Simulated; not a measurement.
# AlAs wire along [111], 14 atoms a period, H-terminated: bands by functional

Wanted: the relaxed geometry and the bands of the AlAs wire along [111], 14 atoms a period, H-terminated.

Program: an electronic-structure code. Level of theory: DFT PBE, plane waves, PAW; relaxation of a wire's period; PAW set soft_1, in the first sound run; inputs show where later runs differ. Results are calculated unless marked as measured.

## Step 1: Set-up

The cell holds 32 atoms: 7 Al, 7 As and 18 H. Its edges and angles: a = 13.416 Å, b = 14.420 Å, c = 9.925 Å, α = 90.0°, β = 90.0°, γ = 90.0°. Vacuum lies along a and b. The structure's axis is c.

## Step 2: The relaxed wire

Band widths follow the bond lengths, so the wire is relaxed first. The atoms and the third cell vector are free; the box across stays fixed as vacuum. A Fermi-Dirac smearing is set since the result may be a metal. The pressure printed is a third of the stress's trace over the whole box, vacuum included; only the stress along the axis is relaxed.

The input, input.yaml:

```yaml
crystal:
  lattice:
    - [13.416, 0.0, 0.0]
    - [0.0, 14.42, 0.0]
    - [0.0, 0.0, 9.9246511274]
  atoms:
    - { symbol: Al, position: [0.499982153, 0.500656928, 0.0] }
    - { symbol: As, position: [0.499982153, 0.500656928, 0.25] }
    - { symbol: H, position: [0.253428742, 0.470870086, 0.28060268] }
    - { symbol: H, position: [0.348978804, 0.316895378, 0.28060268] }
    - { symbol: H, position: [0.404432091, 0.714205319, 0.28060268] }
    - { symbol: H, position: [0.595532215, 0.714205319, 0.28060268] }
    - { symbol: H, position: [0.650985502, 0.316895378, 0.28060268] }
    - { symbol: H, position: [0.746535564, 0.470870086, 0.28060268] }
    - { symbol: Al, position: [0.348978804, 0.419545184, 0.333333333] }
    - { symbol: Al, position: [0.499982153, 0.662880416, 0.333333333] }
    - { symbol: Al, position: [0.650985502, 0.419545184, 0.333333333] }
    - { symbol: As, position: [0.348978804, 0.419545184, 0.583333333] }
    - { symbol: As, position: [0.499982153, 0.662880416, 0.583333333] }
    - { symbol: As, position: [0.650985502, 0.419545184, 0.583333333] }
    - { symbol: H, position: [0.253428742, 0.633093575, 0.613936014] }
    - { symbol: H, position: [0.499982153, 0.235783634, 0.613936014] }
    - { symbol: H, position: [0.746535564, 0.633093575, 0.613936014] }
    - { symbol: H, position: [0.25464594, 0.368874101, 0.635392258] }
    - { symbol: H, position: [0.499982153, 0.764222581, 0.635392258] }
    - { symbol: H, position: [0.745318365, 0.368874101, 0.635392258] }
    - { symbol: Al, position: [0.348978804, 0.581768672, 0.666666667] }
    - { symbol: Al, position: [0.499982153, 0.338433439, 0.666666667] }
    - { symbol: Al, position: [0.650985502, 0.581768672, 0.666666667] }
    - { symbol: As, position: [0.348978804, 0.581768672, 0.916666667] }
    - { symbol: As, position: [0.499982153, 0.338433439, 0.916666667] }
    - { symbol: As, position: [0.650985502, 0.581768672, 0.916666667] }
    - { symbol: H, position: [0.25464594, 0.53109759, 0.968725591] }
    - { symbol: H, position: [0.348978804, 0.683110837, 0.968725591] }
    - { symbol: H, position: [0.405649289, 0.287762357, 0.968725591] }
    - { symbol: H, position: [0.594315016, 0.287762357, 0.968725591] }
    - { symbol: H, position: [0.650985502, 0.683110837, 0.968725591] }
    - { symbol: H, position: [0.745318365, 0.53109759, 0.968725591] }
kpoints:
  mp_grid: { grid: [1, 1, 9] }
scf:
  occupations: { method: fermi_dirac, width: 0.05 }
hamiltonian:
  xc: pbe
  pseudopotentials: { kind: paw, paw: { folder: soft_1 } }
relax:
  cell: { fix: [a, b, alpha, beta, gamma] }
  max_steps: 45
  f_tol: 0.03
```

Command:

```sh
> dft run input.yaml --threads 4 --pin off --max-ram 16384MiB --backend cpu --events-out ev --progress --plain --runs-dir out
```

Numbers of over 12 decimals in the logs are rounded to 6 here.

Output:

```text
Engine: dft, aarch64-unknown-linux-gnu
Pseudopotentials: kind: paw
Pseudopotential: Al, paw, valence charge 3, recommended cutoff 420 eV (normal), soft_1/Al.paw
Pseudopotential: As, paw, valence charge 15, recommended cutoff 420 eV (normal), soft_1/As.paw
Pseudopotential: H, paw, valence charge 1, recommended cutoff 420 eV (normal), soft_1/H.paw
Functional definition: PBE
  parameter kappa = 0.804
  parameter beta = 0.066725
  exchange = pbe_x(kappa = kappa, mu = beta*pi^2/3)
  correlation = pbe_c(beta = beta)
Crystal: 32 atoms, lattice volume = 1920.010 Å³
Basis set: ecut = 420 eV, 37525 PW (Γ), exchange–correlation on 180×200×144 points (8 copies of the dense FFT grid, shifted against one another)
Bands: 104, of which v1, the nominal top of the filled ones, is band 72 counted from 1 (71 counted from 0)
Symmetry: 2 space group operations
Space group: Pm (ITA 6), of the structure as read, at distance tolerance 1.2e-4 Å
k-points: 5 of 9 (time reversal used)
Non-local potential: Al, projectors of the file, l = 0: 2, l = 1: 2, l = 2: 1
Non-local potential: As, projectors of the file, l = 0: 2, l = 1: 2, l = 2: 3, l = 3: 1
Non-local potential: H, projectors of the file, l = 0: 2, l = 1: 1
PAW form: soft (Blöchl's): semilocal exchange-correlation on the pseudo side does not see the compensation charge
PAW one-centre angular grid: Al, 110 points (default); XC on 64 Gauss nodes
PAW one-centre angular grid: As, 590 points (default); XC on 64 Gauss nodes
PAW one-centre angular grid: H, 110 points (default); XC on 64 Gauss nodes
Initial density: superposition of atomic densities (neutral atoms: chi_scale 0, normalization atom)
Initial wavefunctions: pseudopotential atomic-orbital guess
Functional: x = pbe(κ = 0.804, μ = 0.219515), c = pbe(β = 0.066725)
SCF iter   1: F=—  HF=-38047.804955 eV  |F-HF|=—  |Δ(HF+E_count)|=         —  Δρ=3.29e-2  dr2=2.31e1  ethr=3.10e-3  ⟨swp⟩=7.0  Hψ=2428  notcnv=0  defer=16
preconditioner: auto → Resta (q_TF=auto, 1.772 Å⁻¹)  ε∞=1.6  [insulator: Δε(μ)=3.680 eV  Ē_g=9.736 eV  σ=0.050 eV  W_gap=1.00  n_scr=178 (ndim 8)  ℏωp=7.3 eV  f_vac=0.627  D(μ)=0.00/eV (n_scr^D=0)  ε∞_Penn≈1.6  vacuum switching on, ρ_ref=6.9e-3 e/Å³]
SCF iter   2: F=—  HF=-38040.857432 eV  |F-HF|=—  |Δ(HF+E_count)|=    6.95e0  Δρ=1.31e-2  dr2=3.76e0  ethr=3.10e-3  ⟨swp⟩=3.0  Hψ=795  notcnv=0  defer=140
SCF iter   3: F=—  HF=-38039.811498 eV  |F-HF|=—  |Δ(HF+E_count)|=    1.05e0  Δρ=3.22e-3  dr2=5.19e-1  ethr=2.61e-3  ⟨swp⟩=3.0  Hψ=755  notcnv=0  defer=140
SCF iter   4: F=—  HF=-38039.702038 eV  |F-HF|=—  |Δ(HF+E_count)|=   1.09e-1  Δρ=1.23e-3  dr2=2.52e-2  ethr=3.61e-4  ⟨swp⟩=4.0  Hψ=580  notcnv=0  defer=140
SCF iter   5: F=—  HF=-38039.706549 eV  |F-HF|=—  |Δ(HF+E_count)|=   4.51e-3  Δρ=2.78e-4  dr2=3.00e-3  ethr=1.75e-5  ⟨swp⟩=3.8  Hψ=848  notcnv=0  defer=122
SCF iter   6: F=—  HF=-38039.706423 eV  |F-HF|=—  |Δ(HF+E_count)|=   1.26e-4  Δρ=9.97e-5  dr2=3.23e-4  ethr=2.09e-6  ⟨swp⟩=2.0  Hψ=608  notcnv=0  defer=122
SCF iter   7: F=—  HF=-38039.706505 eV  |F-HF|=—  |Δ(HF+E_count)|=   8.20e-5  Δρ=3.66e-5  dr2=2.43e-5  ethr=2.24e-7  ⟨swp⟩=2.0  Hψ=559  notcnv=0  defer=122
SCF iter   8: F=—  HF=-38039.706457 eV  |F-HF|=—  |Δ(HF+E_count)|=   4.79e-5  Δρ=8.57e-6  dr2=1.89e-6  ethr=1.69e-8  ⟨swp⟩=2.0  Hψ=738  notcnv=0  defer=122
SCF iter   9: F=—  HF=-38039.706458 eV  |F-HF|=—  |Δ(HF+E_count)|=   1.03e-6  Δρ=2.77e-6  dr2=2.08e-7  ethr=1.31e-9  ⟨swp⟩=2.0  Hψ=683  notcnv=0  defer=122
SCF iter  10: F=-38039.706458 eV  HF=-38039.706458 eV  |F-HF|=3.45e-9  |Δ(HF+E_count)|=   2.29e-7  Δρ=8.82e-7  dr2=3.37e-8  ethr=6.94e-11  ⟨swp⟩=4.4  Hψ=1432  notcnv=0
SCF 1 converged in 10 iterations: F = -38039.706458 eV  dr2 = 3.37e-8
  greatest PAW one-centre occupation: 0.999 electrons in one spin orbital (limit 2), on the As atom at site 25 (counted from 0), in its partial waves of l = 2
relax step   1: F+E_penalty+E_count = -38039.70645819 eV  Δ(F+E_penalty+E_count) = +0.000e0 eV  max|allowed force component| = 1.746e0 eV/Å  Δτ_max = 0.0000 Å  P = +0.051 GPa  Ω = 1920.010 Å³  fix = [a, b, alpha, beta, gamma]  reactions: a -0.047, b -0.050 GPa; alpha -0.002 GPa/rad  (10 SCF iters, dr2 threshold 1.00e-7 eV, accepted)
Crystal: 32 atoms, lattice volume = 1922.449 Å³
Basis set: ecut = 420 eV, 37557 PW (Γ), exchange–correlation on 180×200×144 points (8 copies of the dense FFT grid, shifted against one another)
Initial density: handed on by an earlier stage of this run
Initial wavefunctions: those handed on with the density
iter 1 solved again at ethr=3.23e-4 eV; its pass at ethr=3.10e-3 eV (dr2=4.66e-1 eV) is discarded
SCF iter   1: F=—  HF=-38040.982053 eV  |F-HF|=—  |Δ(HF+E_count)|=         —  Δρ=4.56e-3  dr2=4.72e-1  ethr=3.23e-4  ⟨swp⟩=4.8  Hψ=2597  notcnv=0
preconditioner: auto → Resta (q_TF=auto, 1.771 Å⁻¹)  ε∞=1.6  [insulator: Δε(μ)=3.245 eV  Ē_g=9.108 eV  σ=0.050 eV  W_gap=1.00  n_scr=178 (ndim 8)  ℏωp=7.3 eV  f_vac=0.675  D(μ)=0.00/eV (n_scr^D=0)  ε∞_Penn≈1.6  vacuum switching on, ρ_ref=6.0e-3 e/Å³]
SCF iter   2: F=—  HF=-38040.851812 eV  |F-HF|=—  |Δ(HF+E_count)|=   1.30e-1  Δρ=2.08e-3  dr2=7.11e-2  ethr=3.23e-4  ⟨swp⟩=4.6  Hψ=1005  notcnv=0
SCF iter   3: F=—  HF=-38040.841550 eV  |F-HF|=—  |Δ(HF+E_count)|=   1.03e-2  Δρ=4.43e-4  dr2=4.40e-3  ethr=4.94e-5  ⟨swp⟩=2.2  Hψ=804  notcnv=0  defer=132
SCF iter   4: F=—  HF=-38040.841180 eV  |F-HF|=—  |Δ(HF+E_count)|=   3.70e-4  Δρ=1.57e-4  dr2=6.82e-4  ethr=3.05e-6  ⟨swp⟩=2.0  Hψ=746  notcnv=0  defer=132
SCF iter   5: F=—  HF=-38040.841193 eV  |F-HF|=—  |Δ(HF+E_count)|=   1.34e-5  Δρ=4.46e-5  dr2=3.49e-5  ethr=4.73e-7  ⟨swp⟩=2.0  Hψ=538  notcnv=0  defer=132
SCF iter   6: F=—  HF=-38040.841207 eV  |F-HF|=—  |Δ(HF+E_count)|=   1.44e-5  Δρ=1.09e-5  dr2=4.23e-6  ethr=2.42e-8  ⟨swp⟩=2.0  Hψ=731  notcnv=0  defer=132
SCF iter   7: F=-38040.841208 eV  HF=-38040.841208 eV  |F-HF|=1.79e-7  |Δ(HF+E_count)|=   5.14e-7  Δρ=3.66e-6  dr2=2.83e-7  ethr=2.22e-9  ⟨swp⟩=4.0  Hψ=1454  notcnv=0
SCF 2 converged in 7 iterations: F = -38040.841208 eV  dr2 = 2.83e-7
relax step   2: F+E_penalty+E_count = -38040.84120813 eV  Δ(F+E_penalty+E_count) = -1.135e0 eV  max|allowed force component| = 4.403e-1 eV/Å  Δτ_max = 0.1948 Å  P = +0.016 GPa  Ω = 1922.449 Å³  energy of the carried Pulay correction = -2.674e-4 eV  fix = [a, b, alpha, beta, gamma]  reactions: a -0.016, b -0.021 GPa; alpha -0.001 GPa/rad  (7 SCF iters, dr2 threshold 3.20e-6 eV, accepted)
Crystal: 32 atoms, lattice volume = 1923.941 Å³
Basis set: ecut = 420 eV, 37581 PW (Γ), exchange–correlation on 180×200×144 points (8 copies of the dense FFT grid, shifted against one another)
[...]
Initial wavefunctions: pseudopotential atomic-orbital guess (no wavefunctions were taken with the density)
iter 1 solved again at ethr=2.41e-7 eV; its pass at ethr=3.10e-3 eV (dr2=3.48e-4 eV) is discarded
SCF iter   1: F=—  HF=-38041.078962 eV  |F-HF|=—  |Δ(HF+E_count)|=         —  Δρ=1.20e-5  dr2=1.14e-7  ethr=2.41e-7  ⟨swp⟩=6.2  Hψ=4018  notcnv=0
eigensolver tolerance schedule: the retry pair's looser diagonalisation over-reported the residual by 3062.56 of it (diagonalisation noise at 0.31 of the residual, at the tolerance the schedule requests for it); recorded, not acted on — ethr = c·dr2/N_el stays at c = 1.0e-1
preconditioner: auto → Resta (q_TF=auto, 1.772 Å⁻¹)  ε∞=1.6  [insulator: Δε(μ)=3.643 eV  Ē_g=9.118 eV  σ=0.050 eV  W_gap=1.00  n_scr=178 (ndim 8)  ℏωp=7.3 eV  f_vac=0.674  D(μ)=0.00/eV (n_scr^D=0)  ε∞_Penn≈1.6  vacuum switching on, ρ_ref=6.0e-3 e/Å³]
SCF iter   2: F=—  HF=-38041.079331 eV  |F-HF|=—  |Δ(HF+E_count)|=   3.69e-4  Δρ=6.02e-6  dr2=4.21e-8  ethr=7.88e-11  ⟨swp⟩=3.0  Hψ=1058  notcnv=0
SCF iter   3: F=—  HF=-38041.079519 eV  |F-HF|=—  |Δ(HF+E_count)|=   1.87e-4  Δρ=3.10e-6  dr2=6.23e-9  ethr=2.92e-11  ⟨swp⟩=3.0  Hψ=705  notcnv=0
SCF iter   4: F=—  HF=-38041.079610 eV  |F-HF|=—  |Δ(HF+E_count)|=   9.17e-5  Δρ=9.07e-7  dr2=7.13e-10  ethr=4.32e-12  ⟨swp⟩=3.0  Hψ=805  notcnv=0
SCF iter   5: F=-38041.079627 eV  HF=-38041.079626 eV  |F-HF|=8.77e-7  |Δ(HF+E_count)|=   1.57e-5  Δρ=1.57e-7  dr2=1.34e-10  ethr=1.00e-12  ⟨swp⟩=6.0  Hψ=1608  notcnv=0
SCF 7 converged in 5 iterations: F = -38041.079627 eV  dr2 = 1.34e-10
relax step   7: F+E_penalty+E_count = -38041.07962686 eV  Δ(F+E_penalty+E_count) = -1.239e-4 eV  max|allowed force component| = 1.829e-2 eV/Å  Δτ_max = 0.0000 Å  P = +0.000 GPa  Ω = 1921.008 Å³  fix = [a, b, alpha, beta, gamma]  reactions: a +0.006, b +0.001 GPa; alpha -0.001 GPa/rad  stress off target by 6.49e-3 GPa on what of the cell is left free  SCF on the basis re-selected at this cell (its energy is not comparable with the rows above)  (5 SCF iters)
basis re-selected at this cell: Δ(F+E_penalty+E_count) = -1.239e-4 eV, ΔP = +0.000 GPa vs the last step (what re-selecting the basis moved, of the pressure what is left beyond the Pulay correction that the steps carried, after the strain that the cell walked since its last selection, with what the two solves' SCF thresholds leave and, on support functions, any second-order correction that the steps lacked; it is no m [...]
SCF converged after 5 iterations
Free energy (F): -38041.079627 eV
Harris-Foulkes:  -38041.079626 eV  (|F-HF|=8.77e-7)
Internal energy: -38041.079627 eV  (E = F + TS)
E sigma→0 (E₀):  -38041.079627 eV
Fermi energy:    -2.282290 eV
--- Per-component energies (eV) ---
  E_band       = -3246.180109
  E_kinetic    = 1066.603829
  E_local      = -46010.190065  (includes V_loc(G=0)·N_el)
  E_nonlocal   = -2668.016262
  E_hartree    = 23052.497020
  E_xc         = -906.220972
  E_vxc        = -911.968256  (∫ρ·V_xc dr)
  E_paw        = -17393.325933  (= ΣΔE_a)
  E_vpaw       = -827.586935  (= ΣTr[D̂ρ^β])
  E_aug_tail   = -0.016864  (compensation charges beyond the density's cutoff)
  E_ewald      = 4817.589619
  E_smearing   = -0.000000  (= −TS)
  E_closure    = -0.000000  (closes the sum)
  Σ components = -38041.079627   (vs F -38041.079627, Δ=0.00e0)
--- Forces (eV/Å), atoms counted from 1 ---
  atom   1  Al     0.00000000     0.00011260     0.01828939
  atom   2  As     0.00000000    -0.00000804    -0.00217786
  atom   3  H      0.00214325     0.00256372    -0.00244561
  atom   4  H      0.00359495     0.00044695    -0.00216919
  atom   5  H     -0.00128795    -0.00312390    -0.00232258
  atom   6  H      0.00128795    -0.00312390    -0.00232258
  atom   7  H     -0.00359495     0.00044695    -0.00216919
  atom   8  H     -0.00214325     0.00256372    -0.00244561
  atom   9  Al    -0.00815567    -0.00491128     0.00688376
  atom  10  Al     0.00000000     0.00913139     0.00694637
  atom  11  Al     0.00815567    -0.00491128     0.00688376
  atom  12  As     0.00032484     0.00046573     0.00303399
  atom  13  As     0.00000000    -0.00044485     0.00298515
  atom  14  As    -0.00032484     0.00046573     0.00303399
  atom  15  H      0.00587146    -0.00330134     0.00052091
  atom  16  H      0.00000000     0.00672434     0.00051765
  atom  17  H     -0.00587146    -0.00330134     0.00052091
  atom  18  H      0.00281180     0.00162017    -0.00221577
  atom  19  H      0.00000000    -0.00314935    -0.00228804
  atom  20  H     -0.00281180     0.00162017    -0.00221577
  atom  21  Al    -0.00083678     0.00040121    -0.00312609
  atom  22  Al     0.00000000    -0.00093380    -0.00309680
  atom  23  Al     0.00083678     0.00040121    -0.00312609
  atom  24  As     0.00466039    -0.00266997    -0.01248579
  atom  25  As     0.00000000     0.00544724    -0.01258109
  atom  26  As    -0.00466039    -0.00266997    -0.01248579
  atom  27  H     -0.00796932    -0.00191437     0.00334611
  atom  28  H     -0.00225749     0.00790213     0.00330859
  atom  29  H     -0.00573949    -0.00592081     0.00337380
  atom  30  H      0.00573949    -0.00592081     0.00337380
  atom  31  H      0.00225749     0.00790213     0.00330859
  atom  32  H      0.00796932    -0.00191437     0.00334611
  max |Σ_I F_I| component: 4.00e-6 eV/Å
--- Stress (GPa, compression-positive) ---
        0.006040       0.000000       0.000000
        0.000000       0.001187       0.000591
        0.000000       0.000589      -0.006492
  P = ⅓ Tr σ = 0.0002 GPa (0.002 kbar)
--- Relaxed structure (6 steps of the walk, 6 accepted, 1 SCFs on fresh bases) ---
  F+E_penalty+E_count = -38041.07962686 eV   max|allowed force component| = 1.829e-2 eV/Å   (the final SCF, on the basis selected at the relaxed cell)
  cell:  # Å, volume = 1921.0076 Å³
    - [13.416, 0.0, 0.0]
    - [0.0, 14.42, 0]
    - [0.0, 0, 9.929806]
  atoms:
    - { symbol: Al, position: [0.499982, 0.500744, 0.032637] }
    - { symbol: As, position: [0.499982, 0.500611, 0.273435] }
    - { symbol: H, position: [0.246986, 0.475855, 0.275993] }
    - { symbol: H, position: [0.350682, 0.308972, 0.276299] }
    - { symbol: H, position: [0.396358, 0.716697, 0.275982] }
    - { symbol: H, position: [0.603606, 0.716697, 0.275982] }
    - { symbol: H, position: [0.649283, 0.308972, 0.276299] }
    - { symbol: H, position: [0.752978, 0.475855, 0.275993] }
    - { symbol: Al, position: [0.340951, 0.415120, 0.321576] }
    - { symbol: Al, position: [0.499982, 0.671542, 0.321541] }
    - { symbol: Al, position: [0.659014, 0.415120, 0.321576] }
    - { symbol: As, position: [0.354902, 0.422751, 0.577269] }
    - { symbol: As, position: [0.499982, 0.656593, 0.577220] }
    - { symbol: As, position: [0.645062, 0.422751, 0.577269] }
    - { symbol: H, position: [0.242399, 0.638952, 0.622404] }
    - { symbol: H, position: [0.499982, 0.223992, 0.622518] }
    - { symbol: H, position: [0.757566, 0.638952, 0.622404] }
    - { symbol: H, position: [0.264773, 0.374332, 0.638471] }
    - { symbol: H, position: [0.499982, 0.753441, 0.638330] }
    - { symbol: H, position: [0.735191, 0.374332, 0.638471] }
    - { symbol: Al, position: [0.342576, 0.585283, 0.657313] }
    - { symbol: Al, position: [0.499982, 0.331584, 0.657363] }
    - { symbol: Al, position: [0.657388, 0.585283, 0.657313] }
    - { symbol: As, position: [0.357720, 0.577158, 0.912426] }
    - { symbol: As, position: [0.499982, 0.347885, 0.912440] }
    - { symbol: As, position: [0.642245, 0.577158, 0.912426] }
    - { symbol: H, position: [0.263791, 0.536667, 0.973844] }
    - { symbol: H, position: [0.348436, 0.673090, 0.973810] }
    - { symbol: H, position: [0.415331, 0.292437, 0.973849] }
    - { symbol: H, position: [0.584633, 0.292437, 0.973849] }
    - { symbol: H, position: [0.651528, 0.673090, 0.973810] }
    - { symbol: H, position: [0.736173, 0.536667, 0.973844] }
```

Wall time 2.9 min (4 threads of Arm Neoverse V1, shared host); peak memory 3.8 GiB.

Relaxation path:

| step | energy less that of the first step (eV) | largest force component (eV/Å) | pressure (GPa) | volume (Å³) |
| --- | --- | --- | --- | --- |
| 1 | 0.0000 | 1.7456 | 0.05 | 1920.01 |
| 2 | -1.1347 | 0.4403 | 0.02 | 1922.45 |
| 3 | -1.3578 | 0.1081 | -0.01 | 1923.94 |
| 4 | -1.3671 | 0.0593 | -0.01 | 1923.03 |
| 5 | -1.3718 | 0.0431 | 0.00 | 1922.11 |
| 6 | -1.3730 | 0.0182 | 0.00 | 1921.01 |
| 7* | -1.3732 | 0.0183 | 0.00 | 1921.01 |

Relaxation steps marked * repeat the geometry before them on a plane-wave basis chosen anew for their cell, so energy and pressure can jump there.

Forces are held to the 2 operations that the run works with; a distortion that breaks them can't arise in this run.

```csv
cell as run,before,after,change
c (Å),9.925,9.930,+0.1 %
```

The atoms that moved most (Å, along periodic axes as changes of fractional coordinates times the final cell, across vacuum about the mean position):

```csv
atom,dx,dy,dz,length
Al1,0.000,0.001,0.324,0.324
As2,0.000,-0.001,0.233,0.233
H16,0.000,-0.170,0.085,0.190
H15,-0.148,0.084,0.084,0.190
H17,0.148,0.084,0.084,0.190
Al10,0.000,0.125,-0.117,0.171
Al9,-0.108,-0.064,-0.117,0.171
Al11,0.108,-0.064,-0.117,0.171
```

This step gave:

```
cell length along the wire : 9.930 Å
```

The cell's length comes to 9.930 Å with spin left out.

(Continued in part 2 of 2.)

[Logs are printed without paths, hosts, clocks, repeated set-up lines and the standing remarks that a program may print on its own settings, such as how far it seeks lower states.]

[Hosts, paths, dates, database ids (printed as entryN), source tags and the programs' standing remarks are cut or masked in the printed files.]
